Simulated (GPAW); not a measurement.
# Screening of a field by 1T-BiSBr monolayer

How does 1T-BiSBr monolayer screen a perpendicular field?

Method: GPAW, PAW setups; layer in a repeated cell with vacuum, relaxation of atoms and in-plane cell, in the first sound run; inputs show where later runs differ, in GPAW 26.7.0.

### Step 1. Set-up

The cell holds 3 atoms: 1 Br, 1 Bi and 1 S. Cell: a = 4.156 Å, b = 4.156 Å, c = 16.900 Å, α = 90.0°, β = 90.0°, γ = 120.0°. Vacuum lies along c.

### Step 2. Relaxing the atoms

The atoms are relaxed first, since the surface dipole, and with it the work function, follows the positions of the outer layers.

run.py

```python
import json
import numpy as np
from ase import Atoms
from ase.filters import FrechetCellFilter
from ase.optimize import BFGS
from gpaw import GPAW, PW

slab = Atoms(
    ['Br', 'Bi', 'S'],
    positions=[
        [2.07813, 1.19981, 7.00000],
        [0.00000, 0.00000, 8.64422],
        [-0.00000, 2.39961, 9.90007]],
    cell=[[4.15625, 0.0, 0.0], [-2.07812, 3.59942, 0.0], [0.0, 0.0, 16.9001]],
    pbc=[True, True, True])

slab.calc = GPAW(mode=PW(600), xc='PBE', kpts={'size': (9, 9, 1), 'gamma': True},
                 occupations={'name': 'fermi-dirac', 'width': 0.05}, nbands='160%',
                 convergence={'density': 1e-05}, maxiter=200,
                 symmetry={'tolerance': 1e-3}, txt='slab.txt')
result = {}
# The in-plane cell is free; stress needs a cell that repeats along all three vectors
path = []
opt = BFGS(FrechetCellFilter(slab, mask=[1, 1, 0, 0, 0, 1]), maxstep=0.2)
opt.attach(lambda: path.append((slab.get_potential_energy(), slab.positions.tolist(), slab.get_forces().tolist())))
result['relaxed'] = bool(opt.run(fmax=0.02, steps=45))
result['path'] = path
result['cell'] = slab.cell.tolist()
print('in-plane lattice', slab.cell.cellpar().round(4)[[0, 1, 5]])
energy = slab.get_potential_energy()
fermi = slab.calc.get_fermi_level()
v = slab.calc.get_electrostatic_potential().mean((0, 1)) - fermi
n = slab.calc.get_pseudo_density().mean((0, 1))
L = slab.cell[2, 2]
z = np.arange(len(v)) * L / len(v)
low, high = slab.positions[:, 2].min(), slab.positions[:, 2].max()
below, above = np.interp([low - 4.8, high + 4.8], z, v)
slopes = [np.interp(x, z, np.gradient(v, z)) for x in (low - 4.8, high + 4.8)]
eps = np.array([[slab.calc.get_eigenvalues(k, s) for k in range(len(slab.calc.get_ibz_k_points()))]
                for s in range(slab.calc.get_number_of_spins())]) - fermi
top, bottom = eps[eps < 0].max(), eps[eps > 0].min()
dipole = slab.get_dipole_moment()[2]
print(f'energy {energy:.4f} eV, Fermi level {fermi:.4f} eV, dipole {dipole:.5f} e A')
print(f'potential 4.8 A off the faces, from the Fermi level: lower {below:.4f} eV, upper {above:.4f} eV')
print(f'slope of the potential there: lower {slopes[0]:.5f}, upper {slopes[1]:.5f} eV/A')
print(f'nearest levels on the mesh: {top:.4f} and {bottom:.4f} eV')
print('magnetic moment', round(slab.get_magnetic_moment(), 3))
result.update(energy=energy, fermi=fermi, dipole=dipole, below=below, above=above, slopes=slopes, edges=[top, bottom],
              z=z.tolist(), v=v.tolist(), n=n.tolist(), positions=slab.positions.tolist(),
              forces=slab.get_forces(apply_constraint=False).tolist(), moments=slab.get_magnetic_moments().tolist())
json.dump(result, open('result.json', 'w'))
```

On the command line:

```bash
$ OMP_NUM_THREADS=1 OPENBLAS_NUM_THREADS=1 python run.py
```

What it wrote:

```text
Step          Energy          fmax
BFGS:    0      -11.757880        1.490516
BFGS:    1      -11.817673        1.253654
BFGS:    2      -11.952997        0.334718
BFGS:    3      -11.960098        0.257096
BFGS:    4      -11.966557        0.318066
BFGS:    5      -11.978697        0.356018
BFGS:    6      -11.994618        0.308477
BFGS:    7      -12.006927        0.171450
BFGS:    8      -12.011578        0.051077
BFGS:    9      -12.011955        0.009690
in-plane lattice [  4.1036   4.1036 119.9999]
energy -12.0120 eV, Fermi level -2.1485 eV, dipole 0.00257 e A
potential 4.8 A off the faces, from the Fermi level: lower 5.6947 eV, upper 5.6873 eV
slope of the potential there: lower 0.00185, upper 0.00191 eV/A
nearest levels on the mesh: -0.9323 and 0.8244 eV
magnetic moment 0.0
```

Run time: 6.2 min. Hardware: 1 thread of Arm Neoverse V2, shared host; peak memory 0.38 GiB.

Numbers from this step:

```
dipole along the normal                    : 0.002574 e·Å
levels nearest the Fermi level on the mesh : -0.9323, 0.8244 eV from the Fermi level
```

The electrostatic potential energy of an electron (without an applied field's), less the Fermi level, planar mean by z:

```tsv
z (Å)	electrostatic potential energy of an electron (without an applied field's), less the Fermi level, planar mean (eV)
0.0	5.69
0.5	5.69
1.0	5.69
1.5	5.69
2.0	5.69
2.5	5.70
3.0	5.70
3.5	5.70
4.0	5.69
4.5	5.67
5.0	5.55
5.5	4.97
6.0	2.16
6.5	-6.48
7.0	-6.95
7.5	-0.625
8.0	-3.54
8.5	-13.5
9.0	-12.1
9.5	-5.42
10.0	-10.1
10.5	-2.76
11.0	3.68
11.5	5.25
12.0	5.59
12.5	5.66
13.0	5.68
13.5	5.68
14.0	5.69
14.5	5.69
15.0	5.69
15.5	5.69
16.0	5.69
16.5	5.69
```

The pseudo valence density, planar mean by z:

```tsv
z (Å)	pseudo valence density, planar mean (e/Å³)
3.5	7.0e-5
4.0	3.5e-4
4.5	0.00172
5.0	0.00861
5.5	0.0425
6.0	0.170
6.5	0.276
7.0	0.291
7.5	0.238
8.0	0.263
8.5	0.810
9.0	0.711
9.5	0.361
10.0	0.282
10.5	0.249
11.0	0.101
11.5	0.0233
12.0	0.00485
12.5	0.00102
13.0	2.3e-4
13.5	5.0e-5
```

The relaxation lowered the energy of the cell by 0.254 eV (energies extrapolated to zero smearing; the optimiser's log prints free energies). The largest force left on a free atom is 0.0097 eV/Å.

### Step 3. Plane waves, PBE

The work function is the vacuum plateau of the electrostatic potential less the Fermi level; a dipole layer lets the two faces have plateaus of their own.

This step: GPAW, PAW setups; slab in vacuum (GPAW 26.7.0).

The cell differs from the one that the last finished run ended in (c 16.900 → 17.356 Å).

run.py, as its differences from that of step 2:

```diff
@@ -3,4 +3,2 @@
 from ase import Atoms
-from ase.filters import FrechetCellFilter
-from ase.optimize import BFGS
 from gpaw import GPAW, PW
@@ -10,21 +8,14 @@
     positions=[
-        [2.07813, 1.19981, 7.00000],
-        [0.00000, 0.00000, 8.64422],
-        [-0.00000, 2.39961, 9.90007]],
-    cell=[[4.15625, 0.0, 0.0], [-2.07812, 3.59942, 0.0], [0.0, 0.0, 16.9001]],
-    pbc=[True, True, True])
+        [2.05180, 1.18461, 7.00000],
+        [0.00000, 0.00000, 8.95797],
+        [0.00000, 2.36920, 10.35569]],
+    cell=[[4.10358, 0.0, 0.0], [-2.05179, 3.55381, 0.0], [0.0, 0.0, 17.3557]],
+    pbc=[True, True, False])
 
-slab.calc = GPAW(mode=PW(600), xc='PBE', kpts={'size': (9, 9, 1), 'gamma': True},
+slab.calc = GPAW(mode=PW(400), xc='PBE', kpts={'size': (9, 9, 1), 'gamma': True},
                  occupations={'name': 'fermi-dirac', 'width': 0.05}, nbands='160%',
                  convergence={'density': 1e-05}, maxiter=200,
+                 poissonsolver={'dipolelayer': 'xy'},
                  symmetry={'tolerance': 1e-3}, txt='slab.txt')
 result = {}
-# The in-plane cell is free; stress needs a cell that repeats along all three vectors
-path = []
-opt = BFGS(FrechetCellFilter(slab, mask=[1, 1, 0, 0, 0, 1]), maxstep=0.2)
-opt.attach(lambda: path.append((slab.get_potential_energy(), slab.positions.tolist(), slab.get_forces().tolist())))
-result['relaxed'] = bool(opt.run(fmax=0.02, steps=45))
-result['path'] = path
-result['cell'] = slab.cell.tolist()
-print('in-plane lattice', slab.cell.cellpar().round(4)[[0, 1, 5]])
 energy = slab.get_potential_energy()
```

What it wrote:

```text
energy -11.9551 eV, Fermi level -2.2433 eV, dipole 0.00160 e A
potential 4.8 A off the faces, from the Fermi level: lower 5.7038 eV, upper 5.6828 eV
slope of the potential there: lower -0.00006, upper 0.00002 eV/A
nearest levels on the mesh: -0.9316 and 0.8272 eV
magnetic moment 0.0
```

It took 18 s on 1 thread; peak memory 0.21 GiB.

This step gave:

```
dipole along the normal                    : 0.001596 e·Å
levels nearest the Fermi level on the mesh : -0.9316, 0.8272 eV from the Fermi level
upper work function                        : 5.683 eV
lower work function                        : 5.704 eV
upper ionisation energy                    : 6.614 eV
```

The electrostatic potential energy of an electron (without an applied field's), less the Fermi level, planar mean by z:

z (Å), electrostatic potential energy of an electron (without an applied field's), less the Fermi level, planar mean (eV) and a bar from the least value:
```
      0.0        5.7 ##############################
      0.5        5.7 ##############################
      1.0        5.7 ##############################
      1.5        5.7 ##############################
      2.0        5.7 ##############################
      2.5        5.7 ##############################
      3.0        5.7 ##############################
      3.5        5.7 ##############################
      4.0        5.7 ##############################
      4.5        5.7 ##############################
      5.0        5.6 ##############################
      5.5        5.4 ##############################
      6.0        4.1 ############################
      6.5       -1.4 ####################
      7.0       -9.1 #########
      7.5       -3.0 ##################
      8.0       -0.9 #####################
      8.5       -8.2 ##########
      9.0      -15.3 
      9.5       -7.7 ###########
     10.0       -6.9 ############
     10.5       -8.6 ##########
     11.0        1.3 ########################
     11.5        4.7 #############################
     12.0        5.5 ##############################
     12.5        5.6 ##############################
     13.0        5.7 ##############################
     13.5        5.7 ##############################
     14.0        5.7 ##############################
     14.5        5.7 ##############################
     15.0        5.7 ##############################
     15.5        5.7 ##############################
     16.0        5.7 ##############################
     16.5        5.7 ##############################
     17.0        5.7 ##############################
```

The pseudo valence density, planar mean by z:

```tsv
z (Å)	pseudo valence density, planar mean (e/Å³)
3	5.7e-6
4	1.6e-4
5	0.00383
6	0.0869
7	0.269
8	0.217
9	1.01
10	0.341
11	0.181
12	0.0106
13	5.1e-4
14	2.4e-5
```

The layer is gapped, so the Fermi level lies somewhere inside the gap, set by smearing and numerics, and these work functions are no property of the material; the band edges below the vacuum level are. The potential is flat to 5.6e-5 eV/Å where it is read, so the vacuum is wide enough.

### Step 4. In a field

A uniform field along the normal polarises the slab; the atoms stay fixed, so this is the electronic response alone.

run.py, as its differences from that of step 3:

```diff
@@ -4,2 +4,3 @@
 from gpaw import GPAW, PW
+from gpaw.external import ConstantElectricField
 
@@ -18,2 +19,3 @@
                  poissonsolver={'dipolelayer': 'xy'},
+                 external=ConstantElectricField(-0.2, [0, 0, 1]),
                  symmetry={'tolerance': 1e-3}, txt='slab.txt')
```

What it wrote:

```text
energy -11.9628 eV, Fermi level -2.2498 eV, dipole -0.07902 e A
potential 4.8 A off the faces, from the Fermi level: lower 5.2107 eV, upper 6.1913 eV
slope of the potential there: lower -0.00005, upper 0.00005 eV/A
nearest levels on the mesh: -0.9430 and 0.8335 eV
magnetic moment 0.0
```

The job ended after 57 s (1 thread; peak memory 0.3 GiB).

This step gave:

| Property | Result |
| --- | --- |
| dipole along the normal | -0.07902 e·Å |
| levels nearest the Fermi level on the mesh | -0.9430, 0.8335 eV from the Fermi level |
| potential below the slab, the applied field's own ramp left out | 5.211 eV from the Fermi level |
| potential above the slab, the applied field's own ramp left out | 6.191 eV from the Fermi level |

The electrostatic potential energy of an electron (without an applied field's), less the Fermi level, planar mean by z:

```tsv
z (Å)	electrostatic potential energy of an electron (without an applied field's), less the Fermi level, planar mean (eV)
0.0	5.70
0.5	5.21
1.0	5.21
1.5	5.21
2.0	5.21
2.5	5.21
3.0	5.21
3.5	5.21
4.0	5.21
4.5	5.20
5.0	5.15
5.5	4.91
6.0	3.68
6.5	-1.80
7.0	-9.42
7.5	-3.17
8.0	-1.01
8.5	-8.23
9.0	-15.2
9.5	-7.56
10.0	-6.62
10.5	-8.29
11.0	1.76
11.5	5.20
12.0	5.98
12.5	6.14
13.0	6.18
13.5	6.19
14.0	6.19
14.5	6.19
15.0	6.19
15.5	6.19
16.0	6.19
16.5	6.19
17.0	6.14
```

Force by atom:

```tsv
atom	x (eV/Å)	y (eV/Å)	z (eV/Å)	size
Br1	0.0000	0.0000	0.0445	0.0445
Bi2	0.0000	0.0000	-0.0644	0.0644
S3	0.0000	0.0000	0.0215	0.0215
```

The dipole is now -0.0790 e Å, against 0.0016 in the run without a field.

### Step 5. Field on

run.py, as its differences from that of step 4:

```diff
@@ -19,3 +19,3 @@
                  poissonsolver={'dipolelayer': 'xy'},
-                 external=ConstantElectricField(-0.2, [0, 0, 1]),
+                 external=ConstantElectricField(-0.1, [0, 0, 1]),
                  symmetry={'tolerance': 1e-3}, txt='slab.txt')
```

What it wrote:

```text
energy -11.9570 eV, Fermi level -2.2451 eV, dipole -0.03864 e A
potential 4.8 A off the faces, from the Fermi level: lower 5.4557 eV, upper 5.9354 eV
slope of the potential there: lower -0.00006, upper 0.00004 eV/A
nearest levels on the mesh: -0.9385 and 0.8293 eV
magnetic moment 0.0
```

Wall time 53 s (1 thread); peak memory 0.3 GiB.

Numbers from this step:

```yaml
dipole_along_the_normal: -0.03864 e·Å
levels_nearest_the_fermi_level_on_the_mesh: -0.9385, 0.8293 eV from the Fermi level
potential_below_the_slab_the_applied_field_s_own_ramp_left_out: 5.456 eV from the Fermi level
potential_above_the_slab_the_applied_field_s_own_ramp_left_out: 5.935 eV from the Fermi level
```

Table of electrostatic potential energy of an electron (without an applied field's), less the Fermi level, planar mean by z:

```tsv
z (Å)	electrostatic potential energy of an electron (without an applied field's), less the Fermi level, planar mean (eV)
0	5.70
1	5.46
2	5.46
3	5.46
4	5.45
5	5.39
6	3.90
7	-9.27
8	-0.947
9	-15.3
10	-6.74
11	1.55
12	5.73
13	5.93
14	5.93
15	5.94
16	5.94
17	5.91
```

The dipole is now -0.0386 e Å, against 0.0016 in the run without a field.

### Step 6. In a field

run.py, as its differences from that of step 5:

```diff
@@ -19,3 +19,3 @@
                  poissonsolver={'dipolelayer': 'xy'},
-                 external=ConstantElectricField(-0.1, [0, 0, 1]),
+                 external=ConstantElectricField(-0.05, [0, 0, 1]),
                  symmetry={'tolerance': 1e-3}, txt='slab.txt')
```

What it wrote:

```text
energy -11.9555 eV, Fermi level -2.2429 eV, dipole -0.01847 e A
potential 4.8 A off the faces, from the Fermi level: lower 5.5785 eV, upper 5.8077 eV
slope of the potential there: lower -0.00006, upper 0.00003 eV/A
nearest levels on the mesh: -0.9363 and 0.8270 eV
magnetic moment 0.0
```

Elapsed: 53 s, on 1 thread; peak memory 0.3 GiB.

### Step 7. In a field

run.py, as its differences from that of step 6:

```diff
@@ -19,3 +19,3 @@
                  poissonsolver={'dipolelayer': 'xy'},
-                 external=ConstantElectricField(-0.05, [0, 0, 1]),
+                 external=ConstantElectricField(0.05, [0, 0, 1]),
                  symmetry={'tolerance': 1e-3}, txt='slab.txt')
```

What it wrote:

```text
energy -11.9557 eV, Fermi level -2.2390 eV, dipole 0.02187 e A
potential 4.8 A off the faces, from the Fermi level: lower 5.8245 eV, upper 5.5533 eV
slope of the potential there: lower -0.00007, upper 0.00002 eV/A
nearest levels on the mesh: -0.9319 and 0.8224 eV
magnetic moment 0.0
```

The job ended after 52 s (1 thread; peak memory 0.3 GiB).

### Step 8. Field on

run.py, as its differences from that of step 7:

```diff
@@ -19,3 +19,3 @@
                  poissonsolver={'dipolelayer': 'xy'},
-                 external=ConstantElectricField(0.05, [0, 0, 1]),
+                 external=ConstantElectricField(0.1, [0, 0, 1]),
                  symmetry={'tolerance': 1e-3}, txt='slab.txt')
```

What it wrote:

```text
energy -11.9573 eV, Fermi level -2.2372 eV, dipole 0.04203 e A
potential 4.8 A off the faces, from the Fermi level: lower 5.9478 eV, upper 5.4264 eV
slope of the potential there: lower -0.00007, upper 0.00002 eV/A
nearest levels on the mesh: -0.9297 and 0.8199 eV
magnetic moment 0.0
```

It took 51 s on 1 thread; peak memory 0.3 GiB.

The dipole is now 0.0420 e Å, against 0.0016 in the run without a field.

### Step 9. Field on

run.py, as its differences from that of step 8:

```diff
@@ -19,3 +19,3 @@
                  poissonsolver={'dipolelayer': 'xy'},
-                 external=ConstantElectricField(0.1, [0, 0, 1]),
+                 external=ConstantElectricField(0.2, [0, 0, 1]),
                  symmetry={'tolerance': 1e-3}, txt='slab.txt')
```

What it wrote:

```text
energy -11.9635 eV, Fermi level -2.2337 eV, dipole 0.08235 e A
potential 4.8 A off the faces, from the Fermi level: lower 6.1948 eV, upper 5.1731 eV
slope of the potential there: lower -0.00008, upper 0.00001 eV/A
nearest levels on the mesh: -0.9257 and 0.8145 eV
magnetic moment 0.0
```

Wall time 51 s (1 thread); peak memory 0.3 GiB.

The dipole is now 0.0823 e Å, against 0.0016 in the run without a field.

### Step 10. In a field

run.py, as its differences from that of step 9:

```diff
@@ -19,3 +19,3 @@
                  poissonsolver={'dipolelayer': 'xy'},
-                 external=ConstantElectricField(0.2, [0, 0, 1]),
+                 external=ConstantElectricField(0.3, [0, 0, 1]),
                  symmetry={'tolerance': 1e-3}, txt='slab.txt')
```

What it wrote:

```text
energy -11.9738 eV, Fermi level -2.2318 eV, dipole 0.12265 e A
potential 4.8 A off the faces, from the Fermi level: lower 6.4436 eV, upper 4.9219 eV
slope of the potential there: lower -0.00009, upper 0.00001 eV/A
nearest levels on the mesh: -0.9207 and 0.8099 eV
magnetic moment 0.0
```

Run time: 51 s. Hardware: 1 thread; peak memory 0.3 GiB.

Electrostatic potential energy of an electron (without an applied field's), less the Fermi level, planar mean against z:

```tsv
z (Å)	electrostatic potential energy of an electron (without an applied field's), less the Fermi level, planar mean (eV)
0	5.68
1	6.44
2	6.44
3	6.44
4	6.44
5	6.37
6	4.79
7	-8.66
8	-0.707
9	-15.4
10	-7.26
11	0.713
12	4.74
13	4.91
14	4.92
15	4.92
16	4.92
17	5.01
```

The dipole is now 0.123 e Å, against 0.0016 in the run without a field.

### Step 11. The series

The members are put on one axis.

This step: induced dipole against applied field (GPAW 26.7.0).

The dipole along the normal by field:

```tsv
field (V/Å)	dipole along the normal (e·Å)
-0.200	-0.0790
-0.100	-0.0386
-0.050	-0.0185
0.000	0.00160
0.050	0.0219
0.100	0.0420
0.200	0.0823
0.300	0.123
```

### Step 12. Outcome

| Item | Value |
| --- | --- |
| work function, upper and lower face (Fermi level placed in the gap by the smearing) | 5.683 and 5.704 eV |
| ionisation energy from the upper face (highest filled level on the mesh) | 6.61 eV |
| electron affinity from the upper face (lowest empty Kohn-Sham level on the mesh) | 4.86 eV |
| dipole along the normal | 0.00160 e Å |
| induced dipole per field | 0.403 e Å per V/Å |
| out-of-plane polarisability per area, α/(ε0 A) | 5.00 Å |

In words: The field induces 0.403 e Å per V/Å, a polarisable thickness α/(ε0 A) of 5.00 Å beside 3.36 Å between the outermost nuclei. A perfect conductor would give the distance between its two image planes; a dielectric of thickness t gives t(1 - 1/ε). The levels nearest the Fermi level on the mesh lie 1.76 eV apart, so the slab is gapped there: the smearing puts the Fermi level inside the gap, and from either face the ionisation energy is the work function plus 0.93 eV. Both are Kohn-Sham levels on the mesh, and semilocal gaps are too small, so the affinity tends to come out too large and the ionisation energy too small. The induced dipole is linear in the field over this range. With elements this heavy, spin-orbit coupling can move band edges by tenths of an eV. The small printed dipole stands for a step of -20 meV from the lower to the upper face, and the probes find -21 meV; values this small are near the numerical noise of both. The layer's cell and atoms come from the relaxation; spin-orbit coupling and temperature are left out.

[Logs are printed without paths, hosts, clocks, repeated set-up lines and the standing remarks that a program may print on its own settings, such as how far it seeks lower states.]

[Hosts, paths, dates, database ids (printed as entryN), source tags and the programs' standing remarks are cut or masked in the printed files.]
